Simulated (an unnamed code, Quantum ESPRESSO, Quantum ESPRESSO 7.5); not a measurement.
# Band edges of 1T-SbSBr, 1 layer under strain

How do the band edges of 1T-SbSBr, 1 layer move against the vacuum when the sheet is stretched?

Program: Quantum ESPRESSO 7.5. Level of theory: plane-wave DFT, PBE, GBRV ultrasoft pseudopotentials (geometry by the unnamed code with PAW datasets; geometry under PBE). Results are calculated unless marked as measured.

This is a report of a sequence of runs, with most program output left out.

## Step 1: The structure

The cell holds 3 atoms: 1 Br, 1 Sb and 1 S. Its edges and angles: a = 4.056 Å, b = 4.056 Å, c = 17.802 Å, α = 90.0°, β = 90.0°, γ = 120.0°. It derives from SbSBr. Vacuum lies along c.

This sheet is a model structure: its symmetry is held, and its stability is not tested here.

## Step 2: Geometry from the unnamed code

A relaxation in the unnamed code fixes the structure of this slab for the runs on it.

File input.yaml:

```yaml
crystal:
  lattice:
    - [4.05625, 0.0, 0.0]
    - [-2.028125, 3.5128155441, 0.0]
    - [0.0, 0.0, 17.8017541666]
  atoms:
    - { symbol: Br, position: [0.6666666667, 0.3333333333, 0.4213067954] }
    - { symbol: Sb, position: [0.0, 0.0, 0.5106974926] }
    - { symbol: S, position: [0.3333333333, 0.6666666667, 0.5786932046] }
kpoints:
  mp_grid: { grid: [12, 12, 1] }
hamiltonian:
  xc: pbe
scf:
  occupations: { method: fermi_dirac, width: 0.05 }
  convergence: { dr2_threshold: 1.0e-08 }
efield:
  axis: 3
  dipole_correction: true
  ramp_position: 0.97
  ramp_width: 0.04
relax:
  f_tol: 0.01
  cell: { fix: [c, alpha, beta] }
output:
  write_potential: true
  write_density: true
  volumetric_format: npy
```

Run with:

```sh
> dft run input.yaml --threads 2 --pin off --max-ram 4096MiB --backend cpu --events-out ev --progress --plain --runs-dir out
```

It took 9.4 s on 2 threads of AMD EPYC 9R45, shared host; peak memory 0.55 GiB; 18 s of CPU time.

Relaxation path:

```
step  energy less that of the first step (eV)  largest force component (eV/Å)  pressure (GPa)  volume (Å³)
   1                                   0.0000                          1.7079            1.88       253.65
   2                                  -0.2993                          0.2757            0.06       256.17
   3                                  -0.3104                          0.2778           -0.34       255.43
   4                                  -0.3278                          0.0323           -0.14       249.39
   5                                  -0.3305                          0.0197            0.00       245.48
   6                                  -0.3305                          0.0105            0.01       245.48
   7                                  -0.3305                          0.0001            0.00       245.54
  8*                                  -0.3302                          0.0001            0.00       245.54
```

Relaxation steps marked * repeat the geometry before them on a plane-wave basis chosen anew for their cell, so energy and pressure can jump there.

Forces are held to the 6 operations that the run works with; a distortion that breaks them can't arise in this run.

```
cell as run  before  after  change
      a (Å)   4.056  3.991  -1.6 %
      b (Å)   4.056  3.991  -1.6 %
```

The atoms that moved most (Å, along periodic axes as changes of fractional coordinates times the final cell, across vacuum about the mean position):

```
atom     dx     dy      dz  length
 Br1  0.000  0.000  -0.286   0.286
  S3  0.000  0.000   0.228   0.228
 Sb2  0.000  0.000   0.058   0.058
```

Final coordinates:

```xyz
3
Lattice="3.9908 0.0000 0.0000 -1.9954 3.4562 0.0000 0.0000 0.0000 17.8018" Properties=species:S:1:pos:R:3
Br    1.9954    1.1521    7.2144
Sb    0.0000    0.0000    9.1492
S     0.0000    2.3041   10.5295
```

This step gave:

| Quantity | Value |
| --- | --- |
| free energy | -10170.9253 eV |
| Fermi energy | -1.493 eV |
| gap by band count | 1.409 eV |
| symmetry operations | 6 |
| dipole along the normal | 0.008418 e·Å |
| vacuum level at the upper face over a Fermi level inside the gap | 5.408 eV |
| vacuum level at the lower face over a Fermi level inside the gap | 5.518 eV |

## Step 3: Running the series

Under ESM bc1 levels count from the vacuum, or from the mean of the two vacuum levels where the sheet has a dipole, so band edges at unlike strains can be compared.

Level of this step: plane-wave DFT, PBE, GBRV ultrasoft pseudopotentials (Quantum ESPRESSO 7.5).

File run.py:

```python
import json
import numpy as np
from ase import Atoms
from ase.calculators.espresso import Espresso, EspressoProfile

profile = EspressoProfile(command='mpirun -n 2 pw.x -nk 2', pseudo_dir='../pseudo')
pseudopotentials = {'Br': 'br_pbe_v1.4.uspp.F.UPF', 'S': 's_pbe_v1.4.uspp.F.UPF', 'Sb': 'sb_pbe_v1.4.uspp.F.UPF'}
system = {'ecutwfc': 40, 'ecutrho': 200, 'occupations': 'smearing', 'smearing': 'fd', 'degauss': 0.002}


def calculator(name, kpts, **extra):
    data = dict(control=dict(tprnfor=True, verbosity='high', disk_io='none'),
                system=system | extra,
                electrons=dict(conv_thr=1e-09, mixing_beta=0.4, mixing_mode='plain',
                               electron_maxstep=100))
    return Espresso(profile=profile, directory=name, pseudopotentials=pseudopotentials, kpts=kpts, input_data=data)


def centre(atoms):
    z = atoms.positions[:, 2]
    atoms.positions[:, 2] -= (z.max() + z.min()) / 2  # ESM wants the slab about z = 0
    return atoms

sheet = Atoms(
    ['Br', 'Sb', 'S'],
    scaled_positions=[
        [0.6666666667, 0.3333333333, 0.4052641041],
        [0.0000000000, 0.0000000000, 0.5139474132],
        [0.3333333333, 0.6666666667, 0.5914859753]],
    cell=[
        [3.990833418909, 0.000000000000, 0.000000000000],
        [-1.995416709454, 3.456163123047, 0.000000000000],
        [0.000000000000, 0.000000000000, 17.801754166600]],
    pbc=True)

rows = []
for strain in [-0.03, -0.015, 0.0, 0.015, 0.03]:
    atoms = sheet.copy()
    atoms.set_cell(sheet.cell.array * [[1 + strain], [1 + strain], [1]], scale_atoms=True)
    atoms = centre(atoms)
    atoms.calc = calculator(f's{strain:+.3f}', (12, 12, 1), assume_isolated='esm', esm_bc='bc1', nbnd=18)
    energy = atoms.get_potential_energy()
    levels = np.array([atoms.calc.get_eigenvalues(kpt=i) for i in range(len(atoms.calc.get_ibz_k_points()))])
    top, bottom = levels[:, 13].max(), levels[:, 14].min()
    direct = (levels[:, 14] - levels[:, 13]).min()
    rows.append([strain, energy, top, bottom, direct])
    print(f'strain {strain:+.3f}: E = {energy:.5f} eV, valence top {top:.3f}, conduction bottom {bottom:.3f}, '
          f'gap {bottom - top:.3f}, least direct gap {direct:.3f} eV')

x, energy, top, bottom, direct = np.array(rows).T
area = np.linalg.norm(np.cross(*sheet.cell[:2]))
stiffness = np.polyfit(x, energy, 2)[0] / area * 16.0218  # C11 + C12, heights clamped
print(f'valence and conduction edges move by {np.polyfit(x, top, 1)[0]:.2f} and {np.polyfit(x, bottom, 1)[0]:.2f} eV per unit biaxial strain')
print(f'C11 + C12 with clamped heights: {stiffness:.1f} N/m')
json.dump(dict(rows=rows, stiffness=stiffness), open('result.json', 'w'))
```

Run with:

```sh
> OMP_NUM_THREADS=1 python run.py
```

Read from the output:

- biaxial stiffness: 76.02 N/m

Table of band edge from the vacuum level by biaxial strain:

```
biaxial strain (%)  valence top (eV)  conduction bottom (eV)
             -3.00             -5.99                   -4.54
             -1.50             -6.13                   -4.69
              0.00             -6.25                   -4.84
              1.50             -6.36                   -4.98
              3.00             -6.45                   -5.11
```

Table of gap by biaxial strain:

```
biaxial strain (%)  on the mesh (eV)  least direct (eV)
             -3.00              1.45               1.96
             -1.50              1.43               1.93
              0.00              1.41               1.89
              1.50              1.38               1.85
              3.00              1.35               1.79
```

Table of energy over the lowest by biaxial strain:

```
biaxial strain (%)  energy over the lowest (meV)
             -3.00                          65.7
             -1.50                          16.4
              0.00                             0
              1.50                          12.9
              3.00                          52.1
```

## Step 4: Running the series: vdW-DF-cx, GBRV ultrasoft

Level of this step: plane-wave DFT, vdW-DF-cx, GBRV ultrasoft pseudopotentials made under PBE (Quantum ESPRESSO 7.5). input_dft overrides the functional of the files.

run.py is the input of step 3 with these lines changed:

```diff
@@ -7,3 +7,3 @@
 pseudopotentials = {'Br': 'br_pbe_v1.4.uspp.F.UPF', 'S': 's_pbe_v1.4.uspp.F.UPF', 'Sb': 'sb_pbe_v1.4.uspp.F.UPF'}
-system = {'ecutwfc': 40, 'ecutrho': 200, 'occupations': 'smearing', 'smearing': 'fd', 'degauss': 0.002}
+system = {'ecutwfc': 40, 'ecutrho': 200, 'input_dft': 'vdw-df-cx', 'occupations': 'smearing', 'smearing': 'fd', 'degauss': 0.002}
```

Run with:

```sh
> OMP_NUM_THREADS=1 python run.py
```

This step gave:

```
biaxial stiffness : 72.66 N/m
```

The band edge from the vacuum level by biaxial strain:

```
biaxial strain (%)  valence top (eV)  conduction bottom (eV)
             -3.00             -6.10                   -4.66
             -1.50             -6.24                   -4.82
              0.00             -6.35                   -4.96
              1.50             -6.46                   -5.09
              3.00             -6.55                   -5.22
```

Table of gap by biaxial strain:

```
biaxial strain (%)  on the mesh (eV)  least direct (eV)
             -3.00              1.44               1.95
             -1.50              1.42               1.92
              0.00              1.39               1.88
              1.50              1.36               1.83
              3.00              1.33               1.77
```

Energy over the lowest against biaxial strain:

```
biaxial strain (%)  energy over the lowest (meV)
             -3.00                          18.6
             -1.50                             0
              0.00                          12.9
              1.50                          53.8
              3.00                           120
```

## Step 5: By hand

Under equal strain ε in the plane, E = A (C11 + C12) ε². From the points at ±1.5 %: d²E/dε² = (16.45 + 12.91 − 2 × 0.00) meV / 0.015² = 130 eV, and 130/(2 × 13.793 Å²) × 16.02 = 76 N/m.

## Step 6: Summary of results

| Property | Result |
| --- | --- |
| C11 + C12, heights clamped, PBE, GBRV ultrasoft | 76 N/m |
| gap on the mesh at zero strain, PBE, GBRV ultrasoft | 1.41 eV |
| valence top below the mean of the two vacuum levels at zero strain, PBE, GBRV ultrasoft | 6.25 eV |
| shift of the valence top per unit biaxial strain, PBE, GBRV ultrasoft | -7.8 eV |
| shift of the conduction bottom per unit biaxial strain, PBE, GBRV ultrasoft | -9.5 eV |
| C11 + C12, heights clamped, vdW-DF-cx, GBRV ultrasoft (made under PBE) | 73 N/m |
| gap on the mesh at zero strain, vdW-DF-cx, GBRV ultrasoft (made under PBE) | 1.39 eV |
| valence top below the mean of the two vacuum levels at zero strain, vdW-DF-cx, GBRV ultrasoft (made under PBE) | 6.35 eV |
| shift of the valence top per unit biaxial strain, vdW-DF-cx, GBRV ultrasoft (made under PBE) | -7.5 eV |
| shift of the conduction bottom per unit biaxial strain, vdW-DF-cx, GBRV ultrasoft (made under PBE) | -9.3 eV |

In words: The sheet's biaxial stiffness comes to 76 N/m and its gap at zero strain to 1.41 eV (PBE, GBRV ultrasoft). From −3 % to +3 % the gap on the mesh goes from 1.45 to 1.35 eV; it is indirect at every strain. Heights are clamped under strain, which makes a sheet with several atomic planes too stiff. Zero strain is the PBE cell; under vdW-DF-cx the energy is lowest near -1.4 %, so its stiffness is taken away from its own minimum. Semilocal gaps are too small. The sheet carries a dipole, so the two faces have unlike vacuum levels and the zero lies between them. Spin-orbit coupling is left out; depending on the atoms that carry the levels of interest, it can split and shift them by tens to hundreds of meV.

[Logs are printed without paths, hosts, clocks, repeated set-up lines and the standing remarks that a program may print on its own settings, such as how far it seeks lower states.]

[Hosts, paths, dates, database ids (printed as entryN), source tags and the programs' standing remarks are cut or masked in the printed files.]

[Maps of the electrostatic potential energy from the unnamed code leave out the sawtooth potential of an applied field or a dipole correction, so their vacuum need not be flat; planar profiles and work functions include it.]
